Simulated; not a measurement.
**Scatterers in a linear Tc chain**

Which defect blocks the current most, and in which spin?

Program: an electronic-structure code. Level of theory: DFT RPBE, plane waves, PAW; relaxation of a chain's period, in the first sound run; inputs show where later runs differ. Results are calculated unless marked as measured.

## Step 1: Set-up

The cell holds 1 atom: 1 Tc. Its edges and angles: a = 7.500 Å, b = 7.500 Å, c = 2.734 Å, α = 90.0°, β = 90.0°, γ = 90.0°. Vacuum lies along a and b. The structure's axis is c.

## Step 2: Relaxing the period

Band widths follow the bond lengths, so the chain is relaxed first. The atoms and the third cell vector are free; the box across stays fixed as vacuum. Moments are seeded so that a magnetic state can form if it lies lower. A Fermi-Dirac smearing is set since the result may be a metal. The pressure printed is a third of the stress's trace over the whole box, vacuum included; only the stress along the axis is relaxed.

Contents of input.yaml:

```yaml
crystal:
  lattice:
    - [7.5, 0.0, 0.0]
    - [0.0, 7.5, 0.0]
    - [0.0, 0.0, 2.7342]
  atoms:
    - { symbol: Tc, position: [0.5, 0.5, 0.0], spin: 2.0 }
magnetization:
  spin_polarized: true
kpoints:
  mp_grid: { grid: [1, 1, 30] }
scf:
  occupations: { method: fermi_dirac, width: 0.05 }
hamiltonian:
  xc: rpbe
relax:
  cell: { fix: [a, b, alpha, beta, gamma] }
  max_steps: 60
```

Run with:

```sh
$ dft run input.yaml --threads 4 --pin off --max-ram 8192MiB --backend cpu --events-out ev --progress --plain --runs-dir out
```

Numbers of over 12 decimals in the logs are rounded to 6 here.

What it wrote:

```text
Engine: dft, aarch64-unknown-linux-gnu
Pseudopotentials: kind: paw
Pseudopotential: Tc, paw, valence charge 15, recommended cutoff 500 eV (normal), Tc.paw
Functional definition: RPBE
  parameter kappa = 0.804
  parameter beta = 0.066725
  exchange = rpbe_x(kappa = kappa, mu = beta*pi^2/3)
  correlation = pbe_c(beta = beta)
Crystal: 1 atoms, lattice volume = 153.799 Å³
Basis set: ecut = 500 eV, 3865 PW (Γ), exchange–correlation on 120×120×40 points (8 copies of the dense FFT grid, shifted against one another)
Bands: 13, of which v1, the nominal top of the filled ones, is band 8 counted from 1 (7 counted from 0)
Symmetry: 16 space group operations
Space group: P4/mmm (ITA 123), of the structure as read, at distance tolerance 5.4e-5 Å
Magnetic group: BNS 123.339 (UNI 999), of the structure as read, at distance tolerance 5.4e-5 Å
k-points: 16 of 30
Non-local potential: Tc, projectors of the file, l = 0: 3, l = 1: 3, l = 2: 2, l = 3: 2
PAW form: soft (Blöchl's): semilocal exchange-correlation on the pseudo side does not see the compensation charge
PAW frozen core: Tc, regenerated for the run's functional, and the local potential with it (the file was generated under x = pbe(κ = 0.804, μ = 0.219515), c = pbe(β = 0.066725))
PAW one-centre angular grid: Tc, 590 points (default); XC on 64 Gauss nodes
Initial density: superposition of atomic densities (neutral atoms: chi_scale 0, normalization atom)
Starting moments: Σ|m| = 2 μB on 1 of 1 site
Initial wavefunctions: pseudopotential atomic-orbital guess
Functional: x = rpbe, c = pbe(β = 0.066725)
SCF iter   1: F=—  HF=-5400.025987 eV  |F-HF|=—  |Δ(HF+E_count)|=         —  Δρ=1.86e-2 (↑1.84e-2 ↓1.86e-2)  dr2=1.36e0  dr2_m=3.32e-1  M=2.561 μB ∫|m|=2.561 μB  β_m=0.30  ethr=3.10e-3  ⟨swp⟩=5.4  Hψ=2185  notcnv=0
Mixer restart at iter 1: flushing history
preconditioner: auto → LDOS  [metal: Δε(μ)=0.028 eV  Ē_g=4.652 eV  σ=0.050 eV  W_gap=0.14  n_scr=12 (ndim 8)  ℏωp=7.9 eV  f_vac=0.616  D(μ)=4.48/eV (n_scr^D=20)]
spin=Collinear: LDOS preconditioning applied to the charge; magnetization (m = ρ↑ − ρ↓) channel mixes plain (no charge-response kernel on spin).
SCF iter   2: F=—  HF=-5400.197197 eV  |F-HF|=—  |Δ(HF+E_count)|=   1.71e-1  Δρ=1.35e-2 (↑1.35e-2 ↓1.35e-2)  dr2=7.06e-1  dr2_m=1.87e-1  M=2.703 μB ∫|m|=2.703 μB  β_m=0.65  ethr=3.10e-3  ⟨swp⟩=2.3  Hψ=860  notcnv=0  defer=2
SCF iter   3: F=—  HF=-5400.500884 eV  |F-HF|=—  |Δ(HF+E_count)|=   3.04e-1  Δρ=6.56e-3 (↑6.56e-3 ↓5.62e-3)  dr2=6.66e-2  dr2_m=4.38e-2  M=3.323 μB ∫|m|=3.323 μB  β_m=0.82  ethr=3.10e-3  ⟨swp⟩=3.1  Hψ=835  notcnv=0  defer=2
SCF iter   4: F=—  HF=-5400.629931 eV  |F-HF|=—  |Δ(HF+E_count)|=         —  Δρ=4.16e-3 (↑4.16e-3 ↓3.70e-3)  dr2=7.32e-3  dr2_m=1.89e-2  M=3.712 μB ∫|m|=3.712 μB  β_m=0.82  ethr=4.44e-4  ⟨swp⟩=3.1  Hψ=1024  notcnv=0  defer=4
Mixer restart at iter 4: flushing history
SCF iter   5: F=—  HF=-5400.631958 eV  |F-HF|=—  |Δ(HF+E_count)|=   2.03e-3  Δρ=2.26e-3 (↑2.26e-3 ↓1.28e-3)  dr2=3.97e-3  dr2_m=4.13e-3  M=3.788 μB ∫|m|=3.788 μB  β_m=0.91  ethr=4.88e-5  ⟨swp⟩=2.5  Hψ=839  notcnv=0  defer=5
SCF iter   6: F=—  HF=-5400.632218 eV  |F-HF|=—  |Δ(HF+E_count)|=   2.60e-4  Δρ=4.12e-4 (↑4.12e-4 ↓4.11e-4)  dr2=5.04e-4  dr2_m=9.71e-5  M=3.816 μB ∫|m|=3.816 μB  β_m=0.83  ethr=2.65e-5  ⟨swp⟩=2.3  Hψ=782  notcnv=0  defer=6
SCF iter   7: F=—  HF=-5400.632030 eV  |F-HF|=—  |Δ(HF+E_count)|=   1.89e-4  Δρ=1.18e-4 (↑1.18e-4 ↓1.14e-4)  dr2=4.66e-5  dr2_m=1.08e-5  M=3.824 μB ∫|m|=3.824 μB  β_m=0.91  ethr=3.36e-6  ⟨swp⟩=2.5  Hψ=767  notcnv=0  defer=6
SCF iter   8: F=—  HF=-5400.632043 eV  |F-HF|=—  |Δ(HF+E_count)|=   1.39e-5  Δρ=4.38e-5 (↑4.38e-5 ↓3.79e-5)  dr2=4.05e-6  dr2_m=5.99e-7  M=3.826 μB ∫|m|=3.826 μB  β_m=0.95  ethr=3.11e-7  ⟨swp⟩=2.6  Hψ=769  notcnv=0  defer=6
SCF iter   9: F=—  HF=-5400.632046 eV  |F-HF|=—  |Δ(HF+E_count)|=   2.67e-6  Δρ=7.42e-6 (↑6.97e-6 ↓7.42e-6)  dr2=1.45e-7  dr2_m=1.09e-8  M=3.827 μB ∫|m|=3.827 μB  β_m=0.97  ethr=2.70e-8  ⟨swp⟩=2.7  Hψ=788  notcnv=0  defer=6
SCF iter  10: F=-5400.632046 eV  HF=-5400.632046 eV  |F-HF|=1.41e-7  |Δ(HF+E_count)|=   2.92e-7  Δρ=1.96e-6 (↑1.96e-6 ↓1.12e-6)  dr2=9.52e-9  dr2_m=1.00e-9  M=3.827 μB ∫|m|=3.827 μB  ethr=6.67e-10  ⟨swp⟩=2.5  Hψ=1539  notcnv=0
SCF 1 converged in 10 iterations: F = -5400.632046 eV  dr2 = 9.52e-9
  greatest PAW one-centre occupation: 0.989 electrons in one spin orbital (limit 2), on the Tc atom at site 0 (counted from 0), in its partial waves of l = 0
relax step   1: F+E_penalty+E_count = -5400.63204632 eV  Δ(F+E_penalty+E_count) = +0.000e0 eV  max|allowed force component| = 0.000e0 eV/Å  Δτ_max = 0.0000 Å  P = -1.150 GPa  Ω = 153.799 Å³  fix = [a, b, alpha, beta, gamma]  reactions: a -0.164, b -0.164 GPa  (10 SCF iters, dr2 threshold 1.00e-7 eV, accepted)
Crystal: 1 atoms, lattice volume = 146.301 Å³
Basis set: ecut = 500 eV, 3745 PW (Γ), exchange–correlation on 120×120×40 points (8 copies of the dense FFT grid, shifted against one another)
Initial density: handed on by an earlier stage of this run
Starting moments: Σ|m| = 2 μB on 1 of 1 site; this step starts from the density that it was given
Initial wavefunctions: those handed on with the density
iter 1 solved again at ethr=9.93e-5 eV; its pass at ethr=3.10e-3 eV (dr2=1.49e-2 eV) is discarded
SCF iter   1: F=—  HF=-5400.801572 eV  |F-HF|=—  |Δ(HF+E_count)|=         —  Δρ=6.90e-3 (↑6.90e-3 ↓4.79e-3)  dr2=1.57e-2  dr2_m=4.07e-2  M=3.448 μB ∫|m|=3.448 μB  β_m=0.30  ethr=9.93e-5  ⟨swp⟩=1.1  Hψ=2925  notcnv=0
preconditioner: auto → LDOS  [metal: Δε(μ)=0.044 eV  Ē_g=5.015 eV  σ=0.050 eV  W_gap=0.22  n_scr=12 (ndim 8)  ℏωp=8.1 eV  f_vac=0.659  D(μ)=2.42/eV (n_scr^D=12)]
spin=Collinear: LDOS preconditioning applied to the charge; magnetization (m = ρ↑ − ρ↓) channel mixes plain (no charge-response kernel on spin).
SCF iter   2: F=—  HF=-5400.792309 eV  |F-HF|=—  |Δ(HF+E_count)|=   9.26e-3  Δρ=4.83e-3 (↑4.83e-3 ↓3.56e-3)  dr2=6.68e-3  dr2_m=2.12e-2  M=3.445 μB ∫|m|=3.445 μB  β_m=0.65  ethr=9.93e-5  ⟨swp⟩=2.2  Hψ=560  notcnv=0
SCF iter   3: F=—  HF=-5400.783999 eV  |F-HF|=—  |Δ(HF+E_count)|=   8.31e-3  Δρ=6.47e-4 (↑6.47e-4 ↓5.08e-4)  dr2=2.38e-4  dr2_m=3.38e-4  M=3.415 μB ∫|m|=3.415 μB  β_m=0.73  ethr=4.45e-5  ⟨swp⟩=2.5  Hψ=800  notcnv=0
SCF iter   4: F=—  HF=-5400.784215 eV  |F-HF|=—  |Δ(HF+E_count)|=   2.15e-4  Δρ=1.43e-4 (↑1.34e-4 ↓1.43e-4)  dr2=3.49e-5  dr2_m=5.54e-6  M=3.405 μB ∫|m|=3.405 μB  β_m=0.86  ethr=1.59e-6  ⟨swp⟩=2.4  Hψ=785  notcnv=0
[...]
relax step   5: F+E_penalty+E_count = -5401.18577162 eV  Δ(F+E_penalty+E_count) = -1.086e-1 eV  max|allowed force component| = 0.000e0 eV/Å  Δτ_max = 0.0000 Å  P = -0.748 GPa  Ω = 124.419 Å³  energy of the carried Pulay correction = +1.930e-4 eV  fix = [a, b, alpha, beta, gamma]  reactions: a -0.241, b -0.241 GPa  (18 SCF iters, dr2 threshold 1.00e-7 eV, accepted)
[...]
relax step   6: F+E_penalty+E_count = -5401.06617086 eV  Δ(F+E_penalty+E_count) = +1.196e-1 eV  max|allowed force component| = 0.000e0 eV/Å  Δτ_max = 0.0000 Å  P = +2.414 GPa  Ω = 116.921 Å³  energy of the carried Pulay correction = +2.450e-4 eV  fix = [a, b, alpha, beta, gamma]  (9 SCF iters, dr2 threshold 1.00e-7 eV, rejected (line search))
[...]
relax step   7: F+E_penalty+E_count = -5401.19518662 eV  Δ(F+E_penalty+E_count) = -9.415e-3 eV  max|allowed force component| = 0.000e0 eV/Å  Δτ_max = 0.0000 Å  P = -0.286 GPa  Ω = 123.026 Å³  energy of the carried Pulay correction = +2.025e-4 eV  fix = [a, b, alpha, beta, gamma]  reactions: a -0.243, b -0.243 GPa  (11 SCF iters, accepted)
[...]
relax step   8: F+E_penalty+E_count = -5401.19559908 eV  Δ(F+E_penalty+E_count) = -4.125e-4 eV  max|allowed force component| = 0.000e0 eV/Å  Δτ_max = 0.0000 Å  P = -0.162 GPa  Ω = 122.677 Å³  energy of the carried Pulay correction = +2.049e-4 eV  fix = [a, b, alpha, beta, gamma]  reactions: a -0.243, b -0.243 GPa  (8 SCF iters, dr2 threshold 1.00e-7 eV, accepted)
Basis set: ecut = 500 eV, 3071 PW (Γ), exchange–correlation on 120×120×32 points (8 copies of the dense FFT grid, shifted against one another)
Initial wavefunctions: pseudopotential atomic-orbital guess (no wavefunctions were taken with the density)
iter 1 solved again at ethr=1.17e-7 eV; its pass at ethr=3.10e-3 eV (dr2=1.76e-5 eV) is discarded
SCF iter   1: F=—  HF=-5401.195014 eV  |F-HF|=—  |Δ(HF+E_count)|=         —  Δρ=7.28e-5 (↑7.27e-5 ↓7.28e-5)  dr2=6.35e-6  dr2_m=1.25e-11  M=0.000 μB ∫|m|=0.000 μB  β_m=0.65  ethr=1.17e-7  ⟨swp⟩=3.5  Hψ=3647  notcnv=0
preconditioner: auto → Resta (q_TF=auto, 1.922 Å⁻¹)  ε∞=3.0  [insulator: Δε(μ)=0.210 eV  Ē_g=6.270 eV  σ=0.050 eV  W_gap=0.73  n_scr=20 (ndim 8)  ℏωp=8.9 eV  f_vac=0.660  D(μ)=1.57/eV (n_scr^D=8)  ε∞_Penn≈3.0  vacuum switching on, ρ_ref=2.9e-3 e/Å³]
spin=Collinear: Resta preconditioning applied to the charge; magnetization (m = ρ↑ − ρ↓) channel mixes plain (no charge-response kernel on spin).
SCF iter   2: F=—  HF=-5401.195018 eV  |F-HF|=—  |Δ(HF+E_count)|=   3.58e-6  Δρ=2.76e-5 (↑2.76e-5 ↓2.76e-5)  dr2=8.14e-7  dr2_m=5.99e-12  M=0.000 μB ∫|m|=0.000 μB  β_m=0.45  ethr=4.23e-8  ⟨swp⟩=2.9  Hψ=664  notcnv=0
SCF iter   3: F=—  HF=-5401.195022 eV  |F-HF|=—  |Δ(HF+E_count)|=   3.74e-6  Δρ=1.88e-5 (↑1.88e-5 ↓1.87e-5)  dr2=3.17e-7  dr2_m=4.13e-12  M=0.000 μB ∫|m|=0.000 μB  β_m=0.72  ethr=5.43e-9  ⟨swp⟩=2.4  Hψ=574  notcnv=0
SCF iter   4: F=—  HF=-5401.195026 eV  |F-HF|=—  |Δ(HF+E_count)|=   4.21e-6  Δρ=5.52e-6 (↑5.52e-6 ↓5.47e-6)  dr2=1.77e-7  dr2_m=1.07e-12  M=0.000 μB ∫|m|=0.000 μB  β_m=0.86  ethr=2.11e-9  ⟨swp⟩=2.1  Hψ=640  notcnv=0
SCF iter   5: F=—  HF=-5401.195026 eV  |F-HF|=—  |Δ(HF+E_count)|=   6.07e-7  Δρ=1.00e-6 (↑9.96e-7 ↓1.00e-6)  dr2=5.00e-9  dr2_m=8.07e-14  M=0.000 μB ∫|m|=0.000 μB  β_m=0.93  ethr=1.18e-9  ⟨swp⟩=2.1  Hψ=636  notcnv=0
SCF iter   6: F=—  HF=-5401.195026 eV  |F-HF|=—  |Δ(HF+E_count)|=   2.16e-8  Δρ=1.57e-7 (↑1.53e-7 ↓1.57e-7)  dr2=1.08e-10  dr2_m=1.88e-14  M=0.000 μB ∫|m|=0.000 μB  β_m=0.97  ethr=3.33e-11  ⟨swp⟩=2.0  Hψ=616  notcnv=0
SCF iter   7: F=—  HF=-5401.195026 eV  |F-HF|=—  |Δ(HF+E_count)|=   1.93e-7  Δρ=8.25e-8 (↑8.22e-8 ↓8.25e-8)  dr2=1.68e-11  dr2_m=3.94e-15  M=0.000 μB ∫|m|=0.000 μB  β_m=0.90  ethr=1.00e-12  ⟨swp⟩=2.6  Hψ=676  notcnv=0
SCF iter   8: F=—  HF=-5401.195026 eV  |F-HF|=—  |Δ(HF+E_count)|=  1.27e-11  Δρ=3.04e-8 (↑3.04e-8 ↓2.93e-8)  dr2=1.60e-12  dr2_m=1.65e-15  M=0.000 μB ∫|m|=0.000 μB  β_m=0.95  ethr=1.00e-12  ⟨swp⟩=1.0  Hψ=416  notcnv=0
SCF iter   9: F=-5401.195026 eV  HF=-5401.195026 eV  |F-HF|=0.00e0  |Δ(HF+E_count)|=  1.46e-11  Δρ=7.27e-9 (↑7.27e-9 ↓6.83e-9)  dr2=3.49e-13  dr2_m=1.12e-16  M=0.000 μB ∫|m|=0.000 μB  ethr=1.00e-12  ⟨swp⟩=4.1  Hψ=1561  notcnv=0
the starting moments were not kept: the SCF closed with an absolute magnetisation of 3.6e-8 μB, where they sum to 2 μB in size (1 site). That is at most 0.1 of that sum. Measured as dr2_m measures the in/out step, that magnetisation stands 4.6e-16 eV from none, at or under the dr2_threshold of 1.0e-11 eV: it is no larger than a step whose dr2_m would equal this threshold.
SCF 9 converged in 9 iterations: F = -5401.195026 eV  dr2 = 3.49e-13
relax step   9: F+E_penalty+E_count = -5401.19502622 eV  Δ(F+E_penalty+E_count) = +5.729e-4 eV  max|allowed force component| = 0.000e0 eV/Å  Δτ_max = 0.0000 Å  P = -0.160 GPa  Ω = 122.677 Å³  fix = [a, b, alpha, beta, gamma]  reactions: a -0.241, b -0.241 GPa  stress off target by 3.88e-3 GPa on what of the cell is left free  SCF on the basis re-selected at this cell (its energy is not comparable with the rows above)  (9 SCF iters)
basis re-selected at this cell: Δ(F+E_penalty+E_count) = +5.729e-4 eV, ΔP = +0.002 GPa vs the last step (what re-selecting the basis moved, of the pressure what is left beyond the Pulay correction that the steps carried, after the strain that the cell walked since its last selection, with what the two solves' SCF thresholds leave and, on support functions, any second-order correction that the steps lacked; it is no measure of the basis error at this ecutwfc). The dense FFT grid was sized anew with the basis: this SCF ran on 60×60×16 points, the steps before it on 60×60×20, so part of this shift can come from that change (see relax.cell in the input reference). [rest of the remark cut]
SCF converged after 9 iterations
Magnetization: 0.0000 μB (7.5000 up, 7.5000 down)
Absolute magnetization: 0.0000 μB (∫|ρ↑−ρ↓|, with the PAW one-centre terms)
Spin contamination: 0.0000 ħ² per cell (⟨S²⟩ above its minimum at these occupations)
Per-site moments (μB) at R_I (Å): [(2.09658114217566e-8, 0.899628)]
Free energy (F): -5401.195026 eV
Harris-Foulkes:  -5401.195026 eV  (|F-HF|=0.00e0)
Internal energy: -5401.181498 eV  (E = F + TS)
E sigma→0 (E₀):  -5401.188262 eV
Entropy (-TS):   -0.013528 eV (-13.528 meV/atom)
Fermi energy:    -1.513918 eV
--- Per-component energies (eV) ---
  E_band       = -401.253466
  E_kinetic    = 627.509827
  E_local      = -4111.002515  (includes V_loc(G=0)·N_el)
  E_nonlocal   = 285.386988
  E_hartree    = 1603.469238
  E_xc         = -237.043465
  E_vxc        = -290.772299  (∫ρ·V_xc dr)
  E_paw        = -3285.206563  (= ΣΔE_a)
  E_vpaw       = -119.313945  (= ΣTr[D̂ρ^β])
  E_aug_tail   = -0.000038  (compensation charges beyond the density's cutoff)
  E_ewald      = -284.201089
  E_core_change = -0.093880  (= ΣΔE_core)
  E_smearing   = -0.013528  (= −TS)
  E_closure    = -0.000000  (closes the sum)
  Σ components = -5401.195026   (vs F -5401.195026, Δ=0.00e0)
--- Forces (eV/Å), atoms counted from 1 ---
  atom   1  Tc     0.00000000    -0.00000000     0.00000000
  max |Σ_I F_I| component: 1.14e-28 eV/Å
--- Stress (GPa, compression-positive) ---
       -0.241496       0.000000       0.000000
        0.000000      -0.241496       0.000000
        0.000000       0.000000       0.003877
  P = ⅓ Tr σ = -0.1597 GPa (-1.597 kbar)
--- Relaxed structure (8 steps of the walk, 7 accepted, 1 SCFs on fresh bases) ---
  F+E_penalty+E_count = -5401.19502622 eV   max|allowed force component| = 0.000e0 eV/Å   (the final SCF, on the basis selected at the relaxed cell)
  cell:  # Å, volume = 122.6766 Å³
    - [7.5, 0.0, 0.0]
    - [0.0, 7.5, 0.0]
    - [0.0, 0.0, 2.180917]
  atoms:
    - { symbol: Tc, position: [0.5, 0.5, 0.0] }
```

It took 13 s on 4 threads of Arm Neoverse V2, shared host; peak memory 0.45 GiB; 49 s of CPU time.

Step by step:

```tsv
step	energy less that of the first step (eV)	largest force component (eV/Å)	pressure (GPa)	volume (Å³)
1	0.0000	0.0000	-1.15	153.80
2	-0.1523	0.0000	-1.20	146.30
3	-0.3081	0.0000	-1.32	138.80
4	-0.4452	0.0000	-0.72	131.31
5	-0.5537	0.0000	-0.75	124.42
6	-0.4341	0.0000	2.41	116.92
7	-0.5631	0.0000	-0.29	123.03
8	-0.5636	0.0000	-0.16	122.68
9*	-0.5630	0.0000	-0.16	122.68
```

Relaxation steps marked * repeat the geometry before them on a plane-wave basis chosen anew for their cell, so energy and pressure can jump there. Relaxation step 6 was tried and not accepted.

```tsv
cell as run	before	after	change
c (Å)	2.734	2.181	-20.2 %
```

The relaxed structure:

```cif
data_structure
_symmetry_space_group_name_H-M 'P 1'
_symmetry_Int_Tables_number 1
_cell_length_a 7.5000
_cell_length_b 7.5000
_cell_length_c 2.1809
_cell_angle_alpha 90.000
_cell_angle_beta 90.000
_cell_angle_gamma 90.000
_cell_volume 122.68
loop_
_atom_site_label
_atom_site_type_symbol
_atom_site_fract_x
_atom_site_fract_y
_atom_site_fract_z
_atom_site_occupancy
Tc1 Tc 0.50000 0.50000 0.00000 1
```

This step gave:

- energy at zero smearing: -5401.1883 eV
- cell length along the wire: 2.181 Å

The cell's length comes to 2.181 Å with no moment. That is -20 % against the start, more than a small adjustment.

The cell shrank by 20.2 % in its periodic edges.

## Step 3: The wire at its relaxed period

This step: DFT RPBE, plane waves, PAW; channels and complex bands of a perfect chain.

At the relaxed period the Bloch states of the perfect chain are found at each energy: those that move forward count the open channels, and those that decay describe how a disturbance dies away inside the wire itself. An energy step of 0.035 eV is under the 0.039 eV that the program asks for its thermal average at 300 K.

input.yaml, the sections that differ from step 2:

```yaml
crystal:
  lattice:
    - [7.5, 0.0, 0.0]
    - [0.0, 7.5, 0.0]
    - [0.0, 0.0, 2.1809170424]
  atoms:
    - { symbol: Tc, position: [0.5, 0.5, 0.0] }
kpoints:
  mp_grid: { grid: [1, 1, 37] }
output:
  transmission:
    e_range: [-2, 2]
    de: 0.035
    kmesh: [1, 1]
    reduced_basis: true
    leads: [[0, 0]]
# scf, hamiltonian: as in step 2
# magnetization: removed
# relax: removed
```

What it wrote:

```text
[...]
Crystal: 1 atoms, lattice volume = 122.677 Å³
Basis set: ecut = 500 eV, 3071 PW (Γ)
Bands: 12, of which v1, the nominal top of the filled ones, is band 8 counted from 1 (7 counted from 0)
Symmetry: 16 space group operations
[...]
k-points: 19 of 37
[...]
SCF iter   1: F=—  HF=-5402.138033 eV  |F-HF|=—  |Δ(HF+E_count)|=         —  Δρ=3.54e-2  dr2=3.31e0  ethr=3.10e-3  ⟨swp⟩=6.3  Hψ=1390  notcnv=0
[...]
SCF iter   7: F=-5401.192257 eV  HF=-5401.192257 eV  |F-HF|=3.93e-8  |Δ(HF+E_count)|=   2.54e-7  Δρ=7.22e-6  dr2=2.28e-8  ethr=6.67e-10  ⟨swp⟩=5.2  Hψ=994  notcnv=0
SCF 1 converged in 7 iterations: F = -5401.192257 eV  dr2 = 2.28e-8
[...]
transmission: 3 of 18 steps passed
transmission: 6 of 18 steps passed
[...]
transmission: 18 of 18 steps passed
SCF converged after 7 iterations
Free energy (F): -5401.192257 eV
[...]
Internal energy: -5401.178980 eV  (E = F + TS)
E sigma→0 (E₀):  -5401.185619 eV
Entropy (-TS):   -0.013277 eV (-13.277 meV/atom)
Fermi energy:    -1.480523 eV
[...]
--- Band table (eV; the first three rows and the last of 19) ---
  k-point 0: bands = [... 4 lower, -6.7774, -2.8986, -2.8148, -2.8015, 1.0658, 1.0658, 2.4083, 2.4083]
  k-point 1: bands = [... 4 lower, -6.7042, -2.8767, -2.8023, -2.7891, 0.9913, 0.9913, 2.4198, 2.4198]
  k-point 2: bands = [... 4 lower, -6.4868, -2.8107, -2.7650, -2.7521, 0.7712, 0.7712, 2.4628, 2.4628]
  k-point 18: bands = [... 4 lower, -5.5626, -5.5626, -0.7123, -0.7112, 1.2599, 5.0813, 8.9666, 8.9666]
--- Transmission ---
  basis      : 593 plane waves across, 3 finite elements along
  points     : 1, standing for a mesh of 1 x 1
  filling    : by the input's occupations and mesh, since the crystals that have channels conduct as metals do. If one of these is a semiconductor, that mesh has misplaced its level
  energies   : 115 from -2.000000 to 1.990000 eV about the Fermi level, 0.035000 eV apart; the leads are filled to 0.000000 eV, and channels, transmission and decay are at -0.005000 eV
  crystal 0  : Tc1, at the sites [0, 0], period 2.1809 Å: whole cells are its period
    offset         : up to 0.0000 Å between an atom of the period and one for which it stands
    filled         : 22.0 meV under the level at which it is neutral
    channels       : 6.000000e0 a spin
    conductance    : 8.2646e14 S/m² at 300 K; may be off by some 0.0 % by where its bands' edges are placed, 0.0 % from the distance to neutral
```

Elapsed: 5.9 s, on 4 threads; peak memory 0.41 GiB; 20 s of CPU time.

This step gave:

```
energy at zero smearing                                  : -5401.1856 eV
channels at the energy nearest the Fermi level, one spin : 6
conductance of the lead as this run defines it           : 6.000 G₀
band gap                                                 : 0 eV
```

The open channels of the lead, one spin by energy, zero at the Fermi level:

```tsv
energy (eV)	open channels of the lead, one spin
-2.000	3
-1.790	3
-1.615	3
-1.405	4
-1.195	6
-0.985	6
-0.810	6
-0.600	6
-0.390	6
-0.215	6
-0.005	6
0.205	6
0.415	6
0.590	6
0.800	4
1.010	4
1.185	4
1.395	4
1.605	4
1.815	4
```

The slowest values at each energy, most degenerate partners merged, listed up to 1.5 1/Å. Im kz of the slowest decaying states against energy, zero at the Fermi level:

```tsv
energy (eV)	decay 1 (Å⁻¹)	decay 2 (Å⁻¹)	decay 3 (Å⁻¹)	decay 4 (Å⁻¹)
-2.000	0.404	0.551	0.559	1.24
-1.790	0.322	0.460	0.468	1.22
-1.615	0.234	0.364	0.374	1.20
-1.405	0.184	0.202	1.17	1.23
-1.195	1.15	1.21	1.36	-
-0.985	1.13	1.19	1.34	1.50
-0.810	1.11	1.17	1.32	1.48
-0.600	1.08	1.14	1.30	1.46
-0.390	1.05	1.12	1.28	1.44
-0.215	1.03	1.10	1.26	1.43
-0.005	1.00	1.07	1.24	1.41
0.205	0.975	1.05	1.21	1.39
0.415	0.945	1.02	1.19	1.37
0.590	0.920	0.995	1.17	1.35
0.800	0.0913	0.0929	0.889	0.966
1.010	0.268	0.268	0.857	0.937
1.185	0.347	0.347	0.829	0.912
1.395	0.417	0.417	0.794	0.880
1.605	0.472	0.473	0.757	0.848
1.815	0.518	0.518	0.719	0.814
```

By hand: the program gives 8.2646 × 10^14 S/m² over the cell's cross-section of 56.25 Å² = 5.625 × 10^-19 m², so one cell conducts 4.649 × 10^-4 S. Divided by G0 = 2e²/h = 7.748 × 10^-5 S this is 6.00 G0, a resistance of 2.15 kΩ.

At the computed energy nearest the Fermi level there are 6 channels a spin, and the thermal average gives 6.00 G₀.

(Part 1 of 6 ends here.)

[Logs are printed without paths, hosts, clocks, repeated set-up lines and the standing remarks that a program may print on its own settings, such as how far it seeks lower states.]

[Hosts, paths, dates, database ids (printed as entryN), source tags and the programs' standing remarks are cut or masked in the printed files.]
